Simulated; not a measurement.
Records of electronic-structure calculations.

Simulated STM of V(100)-(2x1) missing row. The cell holds 9 atoms: 9 V. Cell: a = 6.040 Å, b = 3.020 Å, c = 23.040 Å, α = 90.0°, β = 90.0°, γ = 90.0°. Vacuum lies along c. The calculation used plane-wave DFT, PBE-D3(BJ), built-in PAW; Tersoff-Hamann images (and 1 further level or step), with cutoff 420 eV, 10×20×1 k-mesh, Fermi-Dirac occupations, smearing width 0.05 eV, surface V(100)-(2x1) missing row, biases (-0.1, -0.5, -1, 0.1, 0.5, 1) V, heights (3, 5) Å in one of its runs. The work function is 3.59 eV and the filled states, sample bias -0.1 V, setpoint the mean density at 3 Å are corrugation 1.3 Å, highest 1.5 Å off the nearest upper atom (V). The filled states, sample bias -0.1 V, setpoint the mean density at 5 Å are corrugation 0.69 Å, highest 1.5 Å off the nearest upper atom (V), the filled states, sample bias -0.5 V, setpoint the mean density at 3 Å are corrugation 1.4 Å, highest 1.5 Å off the nearest upper atom (V) and the filled states, sample bias -0.5 V, setpoint the mean density at 5 Å are corrugation 0.71 Å, highest 1.5 Å off the nearest upper atom (V). The filled states, sample bias -1 V, setpoint the mean density at 3 Å are corrugation 0.86 Å, highest 1.5 Å off the nearest upper atom (V), the filled states, sample bias -1 V, setpoint the mean density at 5 Å are corrugation 0.50 Å, highest 1.5 Å off the nearest upper atom (V) and the empty states, sample bias +0.1 V, setpoint the mean density at 5 Å are corrugation 1.0 Å, highest 1.5 Å off the nearest upper atom (V). The empty states, sample bias +0.5 V, setpoint the mean density at 3 Å are corrugation 1.3 Å, highest 1.5 Å off the nearest upper atom (V). The empty states, sample bias +0.5 V, setpoint the mean density at 5 Å are corrugation 0.50 Å, highest 1.5 Å off the nearest upper atom (V) and the empty states, sample bias +1 V, setpoint the mean density at 3 Å are corrugation 1.1 Å, highest 1.5 Å off the nearest upper atom (V). The empty states, sample bias +1 V, setpoint the mean density at 5 Å are corrugation 0.56 Å, highest 1.5 Å off the nearest upper atom (V). It took 4 runs, 10 min in all on 2 threads of Arm Neoverse V2, shared host (the runs of this entry). The bright spots lie over a site between the upper atoms in the filled states and over a site between the upper atoms in the empty states, with corrugations from 0.50 to 1.4 Å. Between 3 and 5 Å the density falls as exp(−2κz) with κ from 0.92 to 1.05 Å⁻¹, so the current drops by a factor of 6.4 to 8.2 per ångström. This run has no spin polarisation, although V can carry a moment. The program's warnings: xc potential rough in thin density. Windows of 0.1 eV or less hold few states of the mesh, so their images are sensitive to sampling. The in-plane cell was held at the value typed in, not relaxed. The main runs have no spin polarisation; a magnetic state could lie lower and would change these results.

[Hosts, paths, dates, database ids (printed as entryN), source tags and the programs' standing remarks are cut or masked in the printed files.]
